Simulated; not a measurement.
**Twisted fluorographene bilayer, 53.99° (728 atoms): from LDA to hybrid functionals**

Wanted: a ladder of functionals for twisted fluorographene bilayer, 53.99° (728 atoms) at one geometry.

Calculated with an electronic-structure code; Kohn-Sham DFT, PBE+D4, PAW (set soft_2), plane waves.

## 1. The structure

The cell holds 728 atoms: 364 C and 364 F. Its edges and angles: a = 24.802 Å, b = 24.802 Å, c = 25.140 Å, α = 90.0°, β = 90.0°, γ = 120.0°. It derives from CF (fluorographene). Fluorographene (a = 2.6 Å) under fluorographene (a = 2.6 Å), bilayer, commensurate cell of 91 unit cells a layer, twist 53.99 deg; facing planes 2.66 Å apart; 16 Å of vacuum; layers as built, displaced by a Gaussian of 0.01 Å. Regions: layer 1, 364 atoms (182 C and 182 F); layer 2, 364 atoms (182 C and 182 F). Vacuum lies along c.

What the set-up can't give: Beside vacuum, support functions can miss their usual error bounds without a warning. Only the Γ point is sampled, in a cell whose shortest periodic width is 21 Å.

## 2. Plane-wave single point

This run is the reference for what follows, at a cutoff of 420 eV.

File input.yaml:

```yaml
crystal:
  lattice:
    - [24.8024, 0.0, 0.0]
    - [-12.4012, 21.47951, 0.0]
    - [0.0, 0.0, 25.14]
  atoms:
    - { symbol: C, position: [0.06933, 0.88678, 0.39234] }
    - { symbol: C, position: [0.07317, 0.82741, 0.37184] }
    - { symbol: F, position: [0.06994, 0.88692, 0.44673] }
    - { symbol: F, position: [0.07321, 0.82737, 0.31784] }
    - { symbol: C, position: [0.12471, 0.00729, 0.39215] }
    - { symbol: C, position: [0.1277, 0.94847, 0.37275] }
    - { symbol: F, position: [0.1239, 0.0071, 0.44744] }
    - { symbol: F, position: [0.12812, 0.94779, 0.31884] }
    - { symbol: C, position: [0.08077, 0.7101, 0.3919] }
    - { symbol: C, position: [0.08467, 0.65259, 0.37323] }
    - { symbol: F, position: [0.08088, 0.71054, 0.44746] }
    - { symbol: F, position: [0.08443, 0.65171, 0.31834] }
    - { symbol: C, position: [0.13602, 0.8323, 0.39209] }
    - { symbol: C, position: [0.1387, 0.77269, 0.37285] }
    - { symbol: F, position: [0.13503, 0.83143, 0.44671] }
    - { symbol: F, position: [0.13925, 0.77337, 0.31809] }
    - { symbol: C, position: [0.19059, 0.95257, 0.39268] }
    - { symbol: C, position: [0.19365, 0.89381, 0.37309] }
    - { symbol: F, position: [0.19095, 0.95264, 0.44724] }
    - { symbol: F, position: [0.19427, 0.89355, 0.31862] }
    - { symbol: C, position: [0.09142, 0.53466, 0.39233] }
    - { symbol: C, position: [0.09487, 0.47575, 0.37301] }
    - { symbol: F, position: [0.09147, 0.535, 0.44737] }
    - { symbol: F, position: [0.0952, 0.47612, 0.31899] }
    - { symbol: C, position: [0.14643, 0.65555, 0.39243] }
    - { symbol: C, position: [0.14979, 0.59673, 0.3732] }
    - { symbol: F, position: [0.14662, 0.65526, 0.44704] }
    - { symbol: F, position: [0.15028, 0.59658, 0.3179] }
    - { symbol: C, position: [0.20229, 0.77669, 0.39231] }
    - { symbol: C, position: [0.20542, 0.7184, 0.3729] }
    - { symbol: F, position: [0.20125, 0.77685, 0.44743] }
    - { symbol: F, position: [0.20478, 0.71718, 0.31839] }
    [... 690 atom lines left out ...]
    - { symbol: F, position: [0.5513, 0.34489, 0.68226] }
    - { symbol: F, position: [0.55568, 0.40844, 0.55285] }
    - { symbol: C, position: [0.56186, 0.53253, 0.62664] }
    - { symbol: C, position: [0.56605, 0.59422, 0.60734] }
    - { symbol: F, position: [0.56281, 0.53288, 0.68176] }
    - { symbol: F, position: [0.56591, 0.59441, 0.55308] }
kpoints:
  mp_grid: { grid: [1, 1, 1] }
hamiltonian:
  xc: pbe
  dispersion: d4
scf:
  occupations: { method: fermi_dirac, width: 0.025 }
output:
  forces: true
  populations: true
  dos:
    method: { smearing: { sigma: 0.08 } }
    de: 0.1
    projected: { site_lists: { C: [C], F: [F] } }
  eigenvalues: true
  write_density: true
  write_potential: true
  volumetric_format: npy
```

Started as:

```sh
$ dft run input.yaml --threads 32 --pin off --max-ram 143360MiB --backend cuda --events-out ev --progress --plain --runs-dir out
```

Numbers of over 12 decimals in the logs are rounded to 6 here.

What it wrote:

```text
Engine: dft, aarch64-unknown-linux-gnu
Pseudopotentials: kind: paw
Pseudopotential: C, paw, valence charge 4, recommended cutoff 420 eV (normal), C.paw
Pseudopotential: F, paw, valence charge 7, recommended cutoff 420 eV (normal), F.paw
[... 5 lines on functional and potentials left out ...]
device memory: the entry about to start is reckoned to put 70.4 GiB on a device that reports 182.5 GiB free
GPU FFT provider: cuFFT
GPU libraries: cuBLAS 13.8.1, cuFFT 12.4.0, cuSOLVER 12.3.2
GPU matrix products: emulated (plane waves: as basis.precision tells), large ones in fixed point in workspaces of 1.00 GiB
Crystal: 728 atoms, lattice volume = 13393.169 Å³
Basis set: ecut = 420 eV, 261715 PW (Γ), exchange–correlation on 360×360×360 points (8 copies of the dense FFT grid, shifted against one another)
Bands: 2730, of which v1, the nominal top of the filled ones, is band 2002 counted from 1 (2001 counted from 0)
Symmetry: 1 space group operations
Space group: P1 (ITA 1), of the structure as read, at distance tolerance 2.4e-4 Å
k-points: 1
[... 5 lines on functional and potentials left out ...]
Initial density: superposition of atomic densities (neutral atoms: chi_scale 0, normalization atom), corrected by the library's trained network
Initial wavefunctions: pseudopotential atomic-orbital guess
GPU buffer pool allocated for 5832000 grid points (all kernels)
GPU transforms: local potential and band sums: pruned to the plane-wave sphere, on 180×180×180
GPU projectors: on the FFT box's points about the atoms, with room for 4656288 of them (16 bands a pass); a geometry past the room, sums that fail their trial, or a want of GPU memory keeps the tables, and a block in half precision can take them where they are the faster
Functional: x = pbe(κ = 0.804, μ = 0.219515), c = pbe(β = 0.066725)
SCF iter   1: F=—  HF=-385235.119067 eV  |F-HF|=—  |Δ(HF+E_count)|=         —  Δρ=6.38e-3  dr2=2.46e0  ethr=1.77e-3  ⟨swp⟩=8.0  Hψ=11329  notcnv=0  defer=702
preconditioner: auto → Resta (q_TF=auto, 2.231 Å⁻¹)  ε∞=2.3  [insulator: Δε(μ)=3.083 eV  Ē_g=18.151 eV  σ=0.025 eV  W_gap=1.00  n_scr=2518 (ndim 8)  ℏωp=20.3 eV  f_vac=0.550  D(μ)=0.00/eV (n_scr^D=0)  ε∞_Penn≈2.3  vacuum switching on, ρ_ref=2.4e-2 e/Å³]
SCF iter   2: F=—  HF=-385234.660897 eV  |F-HF|=—  |Δ(HF+E_count)|=   4.58e-1  Δρ=2.85e-3  dr2=5.44e-1  ethr=6.14e-5  ⟨swp⟩=2.0  Hψ=4496  notcnv=0  defer=720
SCF iter   3: F=—  HF=-385234.698414 eV  |F-HF|=—  |Δ(HF+E_count)|=   3.75e-2  Δρ=1.31e-3  dr2=2.39e-1  ethr=1.36e-5  ⟨swp⟩=2.0  Hψ=4015  notcnv=0  defer=720
SCF iter   4: F=—  HF=-385234.672598 eV  |F-HF|=—  |Δ(HF+E_count)|=   2.58e-2  Δρ=2.74e-4  dr2=6.53e-3  ethr=5.97e-6  ⟨swp⟩=2.0  Hψ=3366  notcnv=0  defer=720
SCF iter   5: F=—  HF=-385234.658514 eV  |F-HF|=—  |Δ(HF+E_count)|=   1.41e-2  Δρ=1.43e-4  dr2=1.72e-3  ethr=1.63e-7  ⟨swp⟩=3.0  Hψ=4072  notcnv=0  defer=720
SCF iter   6: F=—  HF=-385234.658192 eV  |F-HF|=—  |Δ(HF+E_count)|=   3.22e-4  Δρ=2.70e-5  dr2=4.11e-5  ethr=4.30e-8  ⟨swp⟩=2.0  Hψ=4012  notcnv=0  defer=720
SCF iter   7: F=—  HF=-385234.669873 eV  |F-HF|=—  |Δ(HF+E_count)|=   1.17e-2  Δρ=1.06e-5  dr2=7.09e-6  ethr=1.03e-9  ⟨swp⟩=3.0  Hψ=5288  notcnv=0  defer=720
SCF iter   8: F=—  HF=-385234.669895 eV  |F-HF|=—  |Δ(HF+E_count)|=   2.22e-5  Δρ=4.78e-6  dr2=1.75e-6  ethr=1.77e-10  ⟨swp⟩=2.0  Hψ=4012  notcnv=0  defer=720
SCF iter   9: F=—  HF=-385234.669896 eV  |F-HF|=—  |Δ(HF+E_count)|=   8.90e-7  Δρ=1.71e-6  dr2=2.32e-7  ethr=4.37e-11  ⟨swp⟩=2.0  Hψ=4012  notcnv=0  defer=720
SCF iter  10: F=-385234.669896 eV  HF=-385234.669896 eV  |F-HF|=5.81e-8  |Δ(HF+E_count)|=   1.34e-7  Δρ=5.04e-7  dr2=2.10e-8  ethr=2.50e-12  ⟨swp⟩=33.0  Hψ=27532  notcnv=0
SCF 1 converged in 10 iterations: F = -385234.669896 eV  dr2 = 2.10e-8
  greatest PAW one-centre occupation: 0.935 electrons in one spin orbital (limit 2), on the F atom at site 475 (counted from 0), in its partial waves of l = 0
WARN: The output density's exchange-correlation potential varies sharply where the density is thin. Do not read a vacuum level from v_tot or v_xc, or from such a field of the output density. On a cell that repeats whose density bears no net charge and no dipole along the vacuum's axis use v_es (v_loc + v_h of the components); [...]
SCF converged after 10 iterations
Free energy (F): -385234.669896 eV
Harris-Foulkes:  -385234.669896 eV  (|F-HF|=5.81e-8)
Internal energy: -385234.669896 eV  (E = F + TS)
E sigma→0 (E₀):  -385234.669896 eV
Fermi energy:    -0.401477 eV
--- Per-component energies (eV) ---
  E_band       = -46409.136083
  E_kinetic    = 107611.173691
  E_local      = -3755169.628464  (includes V_loc(G=0)·N_el)
  E_nonlocal   = 36305.928053
  E_hartree    = 1824834.834405
  E_xc         = -46236.794806
  E_vxc        = -58537.537072  (∫ρ·V_xc dr)
  E_paw        = -108960.221860  (= ΣΔE_a)
  E_vpaw       = -26289.486524  (= ΣTr[D̂ρ^β])
  E_aug_tail   = 0.748940  (compensation charges beyond the density's cutoff)
  E_ewald      = 1556448.710849
  E_disp       = -69.420705  (pairwise vdW)
  E_smearing   = -0.000000  (= −TS)
  E_closure    = -0.000000  (closes the sum)
  Σ components = -385234.669896   (vs F -385234.669896, Δ=0.00e0)
--- Forces (eV/Å), atoms counted from 1 ---
[... 728 lines of forces left out ...]
  max |Σ_I F_I| component: 6.98e-5 eV/Å
--- Band table (eV) ---
[... left out ...]
--- Löwdin populations: 728 sites ---
  site symbol       q [e]
[... 728 lines, one an atom, left out ...]
  spilling = 0.006759 (of n_electrons = 4004.000000)
```

It took 23 s on 1 × NVIDIA GB200 with 32 threads of Arm Neoverse V2, shared host; peak memory 7.8 GiB.

Reading the cycles: dr2 is the Hartree energy of the density residual (eV), the measure of convergence; HF is the Harris–Foulkes estimate of the energy, which meets the free energy F at convergence.

That memory is the host's; the program planned up to 70.4 GiB on the GPU. Forces of this run were stored rounded, and per-atom blocks of the log weren't kept.

The program notes that the exchange-correlation potential is rough where the density is thin.

The run gave:

```
free energy                                      : -385234.6699 eV
free energy per atom                             : -529.1685 eV/atom
SCF cycles                                       : 10
r.m.s. force component                           : 0.3813 eV/Å
longest force                                    : 1.78 eV/Å
Fermi energy                                     : -0.4015 eV
gap (highest filled to lowest empty level) : 3.034 eV
potential in mid-vacuum, over the Fermi level    : 6.186 eV
potential 4.5 Å over the upper face              : 6.193 eV
potential 4.5 Å under the lower face             : 6.179 eV
spilling of the projection                       : 0.006759
```

The r.m.s. force component of 0.38 eV/Å sets the scale for the differences below.

## 3. Functional r2SCAN+D4 (500 eV)

The meta-GGA r2SCAN uses the kinetic energy density as well as the density and its gradient. Besides, the parameters of the dispersion term change with the functional and the cutoff goes from 420 to 500 eV.

This step: Kohn-Sham DFT, r2SCAN+D4, PAW (set soft_2), plane waves.

Changes to input.yaml since step 2:

```diff
@@ -10,3 +10,3 @@
 hamiltonian:
-  xc: pbe
+  xc: r2scan
   dispersion: d4
@@ -22,4 +22 @@
   eigenvalues: true
-  write_density: true
-  write_potential: true
-  volumetric_format: npy
```

What it wrote:

```text
[...]
GPU FFT provider: cuFFT
GPU libraries: cuBLAS 13.8.1, cuFFT 12.4.0, cuSOLVER 12.3.2
[...]
Crystal: 728 atoms, lattice volume = 13393.169 Å³
Basis set: ecut = 500 eV, 340069 PW (Γ), exchange–correlation on 768×768×768 points (64 copies of the dense FFT grid, shifted against one another)
Bands: 2730, of which v1, the nominal top of the filled ones, is band 2002 counted from 1 (2001 counted from 0)
Symmetry: 1 space group operations
[...]
k-points: 1
[...]
GPU buffer pool allocated for 7077888 grid points (all kernels)
[...]
SCF iter   1: F=—  HF=-385978.375124 eV  |F-HF|=—  |Δ(HF+E_count)|=         —  Δρ=9.93e-3  dr2=8.17e0  dr2_τ=7.54e1  ethr=1.77e-3  ⟨swp⟩=8.0  Hψ=11205  notcnv=0  defer=700
[...]
SCF iter   9: F=—  HF=-385992.759485 eV  |F-HF|=—  |Δ(HF+E_count)|=   5.96e-7  Δρ=1.29e-6  dr2=1.62e-7  dr2_τ=2.22e-8  ethr=6.16e-11  ⟨swp⟩=2.0  Hψ=4012  notcnv=0  defer=720
SCF iter  10: F=-385992.759486 eV  HF=-385992.759486 eV  |F-HF|=1.09e-7  |Δ(HF+E_count)|=   2.88e-7  Δρ=3.86e-7  dr2=1.20e-8  dr2_τ=2.38e-9  ethr=2.50e-12  ⟨swp⟩=31.0  Hψ=20633  notcnv=0
SCF 1 converged in 10 iterations: F = -385992.759486 eV  dr2 = 1.20e-8
[...]
SCF converged after 10 iterations
Free energy (F): -385992.759486 eV
[...]
Internal energy: -385992.759486 eV  (E = F + TS)
E sigma→0 (E₀):  -385992.759486 eV
Fermi energy:    -0.511821 eV
[...]
Σ components = -385992.759486   (vs F -385992.759486, Δ=0.00e0)
--- Forces (eV/Å), atoms counted from 1 ---
[... 728 lines of forces left out ...]
  max |Σ_I F_I| component: 2.12e-3 eV/Å
--- Band table (eV) ---
[... left out ...]
--- Löwdin populations: 728 sites ---
  site symbol       q [e]
[... 728 lines, one an atom, left out ...]
  spilling = 0.006780 (of n_electrons = 4004.000000)
```

The job ended after 32 s (1 × NVIDIA GB200 with 32 threads; peak memory 9.6 GiB).

That memory is the host's; the program planned up to 92.6 GiB on the GPU.

Forces differ from the reference by 154 meV/Å r.m.s., 40 % of their size; the gap by +0.45 eV.

## 4. Functional LDA (no dispersion)

LDA has no gradient correction and tends to overbind. Besides, the dispersion term is dropped.

This step: Kohn-Sham DFT, LDA, PAW (set soft_2), plane waves.

Changes to input.yaml since step 3:

```diff
@@ -10,4 +10,3 @@
 hamiltonian:
-  xc: r2scan
-  dispersion: d4
+  xc: lda
 scf:
```

What it wrote:

```text
[...]
GPU FFT provider: cuFFT
GPU libraries: cuBLAS 13.8.1, cuFFT 12.4.0, cuSOLVER 12.3.2
[...]
Crystal: 728 atoms, lattice volume = 13393.169 Å³
Basis set: ecut = 420 eV, 261715 PW (Γ)
Bands: 2730, of which v1, the nominal top of the filled ones, is band 2002 counted from 1 (2001 counted from 0)
Symmetry: 1 space group operations
[...]
k-points: 1
[...]
GPU buffer pool allocated for 5832000 grid points (all kernels)
[...]
SCF iter   1: F=—  HF=-376995.772945 eV  |F-HF|=—  |Δ(HF+E_count)|=         —  Δρ=1.02e-2  dr2=9.21e0  ethr=1.77e-3  ⟨swp⟩=8.0  Hψ=11465  notcnv=0  defer=700
[...]
SCF iter   9: F=—  HF=-376993.296020 eV  |F-HF|=—  |Δ(HF+E_count)|=   8.27e-8  Δρ=1.45e-6  dr2=1.56e-7  ethr=3.37e-11  ⟨swp⟩=3.0  Hψ=4179  notcnv=0  defer=720
SCF iter  10: F=-376993.296020 eV  HF=-376993.296020 eV  |F-HF|=1.39e-8  |Δ(HF+E_count)|=   5.98e-8  Δρ=4.72e-7  dr2=1.78e-8  ethr=2.50e-12  ⟨swp⟩=30.0  Hψ=18307  notcnv=0
SCF 1 converged in 10 iterations: F = -376993.296020 eV  dr2 = 1.78e-8
[...]
SCF converged after 10 iterations
Free energy (F): -376993.296020 eV
[...]
Internal energy: -376993.296020 eV  (E = F + TS)
E sigma→0 (E₀):  -376993.296020 eV
Fermi energy:    -0.809873 eV
[...]
Σ components = -376993.296020   (vs F -376993.296020, Δ=0.00e0)
--- Forces (eV/Å), atoms counted from 1 ---
[... 728 lines of forces left out ...]
  max |Σ_I F_I| component: 2.09e-3 eV/Å
--- Band table (eV) ---
[... left out ...]
--- Löwdin populations: 728 sites ---
  site symbol       q [e]
[... 728 lines, one an atom, left out ...]
  spilling = 0.006781 (of n_electrons = 4004.000000)
```

The job ended after 19 s (1 × NVIDIA GB200 with 32 threads; peak memory 7.6 GiB).

That memory is the host's; the program planned up to 70.6 GiB on the GPU.

Keys that differ from the reference: hamiltonian.dispersion removed and hamiltonian.xc = "lda".

Forces differ from the reference by 336 meV/Å r.m.s., 88 % of their size; the gap by -0.19 eV.

## 5. Functional HSE06+D4, support functions

HSE06 mixes in a quarter of exact exchange at short range, which counters self-interaction, at a higher cost. Besides, the parameters of the dispersion term change with the functional, the program derives a nominal cutoff of 631 eV for this run, against the reference's 420 and the basis becomes support functions.

This step: Kohn-Sham DFT, HSE06+D4, PAW (set soft_2), localised support functions (medium).

input.yaml, the sections that differ from step 4:

```yaml
hamiltonian:
  xc: hse06
  dispersion: d4
scf:
  occupations: { method: fermi_dirac, width: 0.025 }
  eigensolver: { kind: { support_functions: { accuracy: medium } } }
  mixing: { beta: 0.2 }
  max_iter: 150
output:
  forces: true
  populations: true
  dos:
    method: { smearing: { sigma: 0.08 } }
    de: 0.1
    projected: { site_lists: { C: [C], F: [F] } }
# crystal, kpoints: as in step 4
```

What it wrote:

```text
Warning: scf.eigensolver.kind.support_functions: disabling space-group detection — the functions' gradient is summed over unrotated k-points, so no spatial operation reduces the k-mesh or symmetrises the density; time reversal is kept, so that k and −k are solved as one point where they differ and the mesh holds both, and exact exchange and, on two spinor components, a DFT+U term hold to it where the run has them: [...]
Warning: basis.ecutwfc = 631 eV, auto-derived: no grid that the accuracy of the support functions lays serves the files at the lower one that their records recommend; a deck with other species or settings can derive another value
settings of this run that can trade accuracy for cost: scf.eigensolver.kind.support_functions [...]
[...]
GPU FFT provider: cuFFT
GPU libraries: cuBLAS 13.8.1, cuFFT 12.4.0, cuSOLVER 12.3.2
[...]
Crystal: 728 atoms, lattice volume = 13393.169 Å³
Basis set: ecut = 631 eV, 481759 PW (Γ), exchange–correlation on 432×432×432 points (8 copies of the dense FFT grid, shifted against one another)
Bands: 2403, of which v1, the nominal top of the filled ones, is band 2002 counted from 1 (2001 counted from 0)
Symmetry: 1 space group operations
k-points: 1
[...]
GPU buffer pool allocated for 10077696 grid points (all kernels)
Eigensolver: Support functions (medium, 144×144×144 points, laid for a spacing of at most 0.179762 Å, radius 3.583199 Å, up to 3.615879 Å in less dense regions, 361 sites without an atom, 2 species' potentials softened for the grid, 2 wholly corrected for its errors in the mean over positions, [...]
[...]
Frozen-core exchange: fock
SCF iter   1: F=—  HF=-385190.335515 eV  |F-HF|=—  |Δ(HF+E_count)|=         —  Δρ=9.30e-2  dr2=5.62e2  ethr=1.00e-1
[...]
SCF iter  17: F=—  HF=-385167.174998 eV  |F-HF|=—  |Δ(HF+E_count)|=   5.49e-5  Δρ=2.94e-6  dr2=6.28e-7  ethr=4.87e-11  κ⁻¹=7.5e-6(r=8)
SCF iter  18: F=-385167.175005 eV  HF=-385167.175005 eV  |F-HF|=3.93e-7  |Δ(HF+E_count)|=   7.84e-6  Δρ=2.57e-6  dr2=4.68e-7  ethr=1.57e-11
No other occupation of the levels around the gap (4.771 eV) was tried. Of the excitations found among 13 occupied and 13 unoccupied levels over 6.04 eV the one that comes closest to being self-consistent, from an occupied level near C atom 424 (99 % of it band 2000) into an unoccupied one near C atom 629 (99 % of it band 2002), [...]
SCF 1 converged in 18 iterations: F = -385167.229410 eV  dr2 = 4.68e-7
[...]
output.dos: on the support functions the solved levels are converged up to 7.072 eV from the Fermi level, so that the curves end at 6.591 eV, below the run's highest bands: a larger scf.n_extra_bands or scf.max_iter (beside forces or a stress its default or more) can extend them
SCF converged after 18 iterations
Stability not checked: this state was not tested for a lower state beside it, because the mixer in use, unlike msr1, does not test its closes by its own steps (another_mixer; see scf.mixing.algorithm and scf.lower_state_search)
Free energy (F): -385167.229410 eV
Frozen-core exchange: fock
[...]
Internal energy: -385167.229410 eV  (E = F + TS)
E sigma→0 (E₀):  -385167.229410 eV
Fermi energy:    -0.708791 eV
[...]
Σ components = -385167.229410   (vs F -385167.229410, Δ=0.00e0)
Long-range exchange: its coarse grid errs by some 7.6e-4 eV a cell, by an estimate without the compensation charges of PAW files and what lies past its reach
--- Forces (eV/Å), atoms counted from 1 ---
[... 728 lines of forces left out ...]
  max |Σ_I F_I| component: 8.37e-3 eV/Å
--- Band table (eV) ---
[... left out ...]
  guard bands above this table: 202 of the run's 2403 bands (output.publish_guard_bands: true publishes all)
--- Löwdin populations: 728 sites ---
  site symbol       q [e]
[... 728 lines, one an atom, left out ...]
  spilling = 0.006800 (of n_electrons = 4004.000000)
```

It took 95 s on 1 × NVIDIA GB200 with 32 threads; peak memory 14 GiB; 4.2 min of CPU time.

That memory is the host's; the program planned up to 56.2 GiB on the GPU.

The program notes that the band table was not solved further than the SCF left it and it switched symmetry off.

Keys that differ from the reference: hamiltonian.xc = "hse06", support_functions.accuracy = "medium", scf.max_iter = 150 and scf.mixing.beta = 0.2.

Forces differ from the reference by 383 meV/Å r.m.s., 100 % of their size; the gap by +1.7 eV. It took 95 s and 18 cycles; the reference's time can't be set against it, since the two runs asked for unlike analyses.

(Part 1 of 2 ends here.)

[Logs are printed without paths, hosts, clocks, repeated set-up lines and the standing remarks that a program may print on its own settings, such as how far it seeks lower states.]

[Hosts, paths, dates, database ids (printed as entryN), source tags and the programs' standing remarks are cut or masked in the printed files.]
